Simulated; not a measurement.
# SiGe (model cell, started as CsCl type), mode at q = (0.25, 0.25, 0.25) of 96.6i cm⁻¹, pattern of space group no. 166: energy from the parent against largest atomic shift, fitted and tested on a withheld row

System: SiGe (model cell, started as CsCl type), mode at q = (0.25, 0.25, 0.25) of 96.6i cm⁻¹, pattern of space group no. 166, 4 Si and 4 Ge in the cell. Cell as run: a = 4.525, b = 4.525, c = 7.837 Å, angles 73.2, 73.2, 60.0°, 8 atoms. From the study “SiGe (model cell, started as CsCl type): following an unstable mode”.

Method: DFT PBEsol, scalar-relativistic, plane waves, PAW. Settings shared by all rows: cutoff 420 eV, Methfessel-Paxton occupations, smearing width 0.2 eV. Each path keeps the symmetry of its pattern, so a lower phase may lie along a pattern not tried. The starting cell was built on a prototype and not taken from a measurement, so the phase need not exist.

Computed values, one withheld:

```
largest atomic shift (Å)  energy from the parent (meV/atom)
                       0                               0.00
                    0.04                              -0.84
                    0.08                              -3.16
                    0.14                              -8.36
                    0.22                                  ?
                    0.32                             -17.61
                    0.45                               6.44
```

Choose a law, fit it, and give the withheld energy from the parent (largest atomic shift = 0.22 Å).

**Law.** Measured from the parent, where it is zero, the energy is expanded in even powers of the amplitude, as for a mode whose two signs are alike. In symbols, E = c2 u² + c4 u⁴ + c6 u⁶, with energy from the parent in meV/atom.

**Fit.** Least squares on 5 rows gives c2 = -501.535, c4 = 3816.89 and c6 = -5842.64.

```
largest atomic shift (Å)  computed      fit  computed − fit
                    0.04     -0.84   -0.793          -0.047
                    0.08     -3.16   -3.055          -0.105
                    0.14     -8.36   -8.408           0.048
                    0.32    -17.61  -17.608          -0.002
                    0.45      6.44    6.440           0.000
```

The quadratic term is negative, so the parent is unstable along this mode; the fit's minimum lies at u = 0.284 Å, 18.7 meV/atom down.

**Prediction.** At largest atomic shift = 0.22 Å the law predicts -15.995 meV/atom. The computed value is -15.52 meV/atom, 0.475 above the prediction (3.0 % of it). The row lies between fitted rows, so this is an interpolation. The miss is 8.5 times the rms residual of the fit, 0.056.

So the prediction fails: the law follows the fitted rows but not this one.

Wall times in the study that this comes from, which may hold more runs than are used here (PBEsol, SiGe, cutoff 420 eV), all on 4 threads of Arm Neoverse V2, shared host:

| run | atoms | k-mesh | q-mesh | runs | wall time |
| --- | --- | --- | --- | --- | --- |
| SCF | 2 | 6×6×6 | – | 1 | 0.34 s |
| cell relaxation | 2 | 8×8×8 | – | 1 | 1.6 s |
| cell relaxation | 2 | 14×14×14 | – | 1 | 3.5 s |
| cell relaxation | 2 | 16×16×16 | – | 1 | 4.8 s |
| DFPT phonons | 2 | 16×16×16 | – | 1 | 12 s |
| DFPT phonons | 2 | 16×16×16 | 4×4×4 | 1 | 5.5 min |
| SCF | 8 | 10×10×10 | – | 7 | 8.6 to 11 s each |

[Logs are printed without paths, hosts, clocks, repeated set-up lines and the standing remarks that a program may print on its own settings, such as how far it seeks lower states.]

[Hosts, paths, dates, database ids (printed as entryN), source tags and the programs' standing remarks are cut or masked in the printed files.]
